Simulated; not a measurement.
```json
{"subject": "1T-IrSTe bilayer (like faces together) in a perpendicular field", "lattice_ang": [[3.4943, -0.0, -0.0], [-1.7472, 3.0262, -0.0], [0.0, 0.0, 26.7318]], "atoms": [["Te", 0.6667, 0.3333, 0.3367], ["Ir", 0.0, 1.0, 0.4078], ["S", 0.3333, 0.6667, 0.4498], ["Te", 0.0, 1.0, 0.6633], ["Ir", 0.3333, 0.6667, 0.5926], ["S", 0.6667, 0.3333, 0.5504]], "method": "plane-wave DFT, PBE-D3(BJ), built-in PAW (and 2 further levels or steps)", "program": "unnamed code", "settings_of_one_run": "cutoff 420 eV, 18×18×1 k-mesh, smearing width 0.05 eV, 2 layers, stack 1T-IrSTe bilayer (like faces together)", "cost": "9 runs, 5 min in all on 4 threads of Intel Xeon Platinum 8488C (Sapphire Rapids), shared host (the runs of this entry)", "notes": "The program’s warnings: xc potential rough in thin density. The first relaxation ran with spin and lost its moment, and the later runs have none; other magnetic states were not tried. Spin-orbit coupling is left out, which matters for the bands of elements this heavy.", "results": {"gap_without_field": "none", "work_function_upper_face": "4.34 eV", "equivalent_conductor_thickness_atoms_held": "11.5 Å"}}
```

[Logs are printed without paths, hosts, clocks, repeated set-up lines and the standing remarks that a program may print on its own settings, such as how far it seeks lower states.]

[Hosts, paths, dates, database ids (printed as entryN), source tags and the programs' standing remarks are cut or masked in the printed files.]

[Maps of the electrostatic potential energy from the program leave out the sawtooth potential of an applied field or a dipole correction, so their vacuum need not be flat; planar profiles and work functions include it.]
